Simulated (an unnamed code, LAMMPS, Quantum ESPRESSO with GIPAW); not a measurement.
# From local structure to NMR parameters in Ge9Li4O20

The model is a germanate glass of 33 atoms, Ge9Li4O20, relaxed by DFT.

```
Ge Li O
1.0
     7.84409   -0.04633   -0.15375
    -0.04633    7.47855   -0.22260
    -0.15375   -0.22260    7.65374
Ge Li O
9 4 20
Direct
  0.54900 0.62421 0.26980
  0.64270 0.88324 0.98036
  0.98764 0.55499 0.59256
  0.03120 0.90617 0.85227
  0.50973 0.93066 0.59212
  0.11315 0.64681 0.17583
  0.15199 0.03175 0.38673
  0.18183 0.33892 0.87455
  0.44985 0.23809 0.15871
  0.76332 0.26499 0.48867
  0.01003 0.30571 0.25209
  0.61809 0.35102 0.75939
  0.85205 0.90196 0.43796
  0.14876 0.10587 0.82947
  0.99930 0.53541 0.35796
  0.59550 0.38829 0.28458
  0.05779 0.42794 0.04779
  0.83774 0.98877 0.94018
  0.55520 0.03127 0.14340
  0.25525 0.19396 0.25746
  0.62586 0.77508 0.44522
  0.60480 0.13683 0.60460
  0.66855 0.68029 0.08741
  0.51039 0.82442 0.79520
  0.32815 0.61903 0.25429
  0.03353 0.85993 0.26111
  0.97740 0.79771 0.64187
  0.29279 0.91766 0.52262
  0.80676 0.45387 0.65992
  0.40726 0.33385 0.95165
  0.97017 0.14819 0.44067
  0.18155 0.45708 0.68210
  0.14845 0.74768 0.96320
```

Atoms are numbered through the whole cell, in this order.

```tsv
atom	surroundings	further	mean bond (Å)	bridge angle (°)
Ge1	Ge[4]	next 4 Ge	1.778	133
Ge2	Ge[4]	next 4 Ge	1.769	130
Ge3	Ge[4]	next 3 Ge	1.793	128
Ge4	Ge[4]	next 4 Ge	1.774	135
Ge5	Ge[4]	next 3 Ge	1.774	131
Ge6	Ge[5]	next 5 Ge	1.855	136
Ge7	Ge[4]	next 3 Ge	1.771	136
Ge8	Ge[4]	next 4 Ge	1.789	128
Ge9	Ge[4]	next 4 Ge	1.783	128
O14	bridging Ge-O-Ge	-	1.770	151
O15	bridging Ge-O-Ge	near 1 Li	1.856	139
O16	bridging Ge-O-Ge	near 1 Li	1.810	115
O17	bridging Ge-O-Ge	near 1 Li	1.837	123
O18	bridging Ge-O-Ge	-	1.773	132
O19	bridging Ge-O-Ge	-	1.773	139
O20	bridging Ge-O-Ge	near 1 Li	1.790	142
O21	bridging Ge-O-Ge	near 1 Li	1.815	130
O22	non-bridging Ge-O	near 2 Li	1.702	-
O23	bridging Ge-O-Ge	-	1.779	123
O24	bridging Ge-O-Ge	-	1.772	126
O25	bridging Ge-O-Ge	-	1.759	162
O26	bridging Ge-O-Ge	near 1 Li	1.801	127
O27	bridging Ge-O-Ge	near 1 Li	1.815	124
O28	bridging Ge-O-Ge	-	1.757	138
O29	non-bridging Ge-O	near 2 Li	1.712	-
O30	bridging Ge-O-Ge	near 1 Li	1.821	116
O31	non-bridging Ge-O	near 3 Li	1.731	-
O32	bridging Ge-O-Ge	-	1.793	122
O33	bridging Ge-O-Ge	-	1.806	131
```

Q: Estimate the NMR parameters of these atoms (PBE; GIPAW shieldings, PAW field gradients).

σ_iso holds no macroscopic shape term. C_Q is for 17O and 73Ge.

```tsv
atom	σ_iso (ppm)	span (ppm)	C_Q (MHz)	η_Q
Ge1	1368	89	-22.2	0.52
Ge2	1343	140	-20.3	0.52
Ge3	1347	321	39.5	0.26
Ge4	1369	125	21.6	0.94
Ge5	1338	333	40.6	0.75
Ge6	1479	166	-31.9	0.53
Ge7	1345	300	46.4	0.47
Ge8	1357	189	-31.2	0.52
Ge9	1348	25	9.69	0.32
O14	171.6	76.5	-9.67	0.22
O15	119.2	130.4	-8.37	0.36
O16	136.3	96.9	-7.43	0.92
O17	103.1	124.9	-7.86	0.70
O18	149.2	88.2	-7.97	0.66
O19	161.5	82.6	-8.30	0.52
O20	154.4	97.5	-8.55	0.36
O21	152.1	89.2	-8.19	0.60
O22	165.6	102.8	-6.96	0.13
O23	152.8	74.7	-7.52	0.80
O24	145.7	68.0	-7.79	0.62
O25	158.1	105.6	-9.71	0.09
O26	75.8	194.6	-6.95	0.84
O27	136.0	62.2	-7.40	0.80
O28	146.6	62.6	-8.74	0.43
O29	153.0	131.2	-7.31	0.18
O30	134.9	68.9	7.14	0.98
O31	153.4	118.7	-7.30	0.20
O32	127.5	68.7	-8.18	0.78
O33	72.0	145.3	-8.25	0.59
```

Non-bridging oxygens have smaller couplings than bridging ones (mean P_Q 7.2 against 8.6 MHz), as their bonds to the modifiers are more ionic. Higher coordination shields Ge: the mean shift (read from the shieldings) drops by 127 ppm for each further neighbour, judged on single atoms in some classes. A cell this small, quenched at 50 K/ps, samples local units but gives no reliable shares of them. In tests on four oxide crystals this set-up gave field gradients 4 to 9 % above those of a second PAW code at oxygen, and 6 % below at Al in corundum. The k mesh (2×2×2, shifted) is coarse and was not converged for this cell.

Simulated data, not a measurement (program: the unnamed code and Quantum ESPRESSO with GIPAW).

Measured cost of this study's runs, whether or not they are used above (PBE, Li4Ge9O20, 33 atoms, k-mesh 2×2×2), on shared hosts:

| program | run | cutoff | hardware | wall time |
| --- | --- | --- | --- | --- |
| unnamed code | SCF and fields at the nuclei | 420 eV | 8 threads of Arm Neoverse V2 | 9.1 s |

Each time is that of one step. Some steps read the files of earlier runs, which need not all be listed here.

[Logs are printed without paths, hosts, clocks, repeated set-up lines and the standing remarks that a program may print on its own settings, such as how far it seeks lower states.]

[Hosts, paths, dates, database ids (printed as entryN), source tags and the programs' standing remarks are cut or masked in the printed files.]

[Where a shifted k mesh is named, it is that of the shielding runs; field gradients and relaxations by the unnamed code can have run on the unshifted mesh.]

[This study's Quantum ESPRESSO runs used a patched development version (8.0dev).]
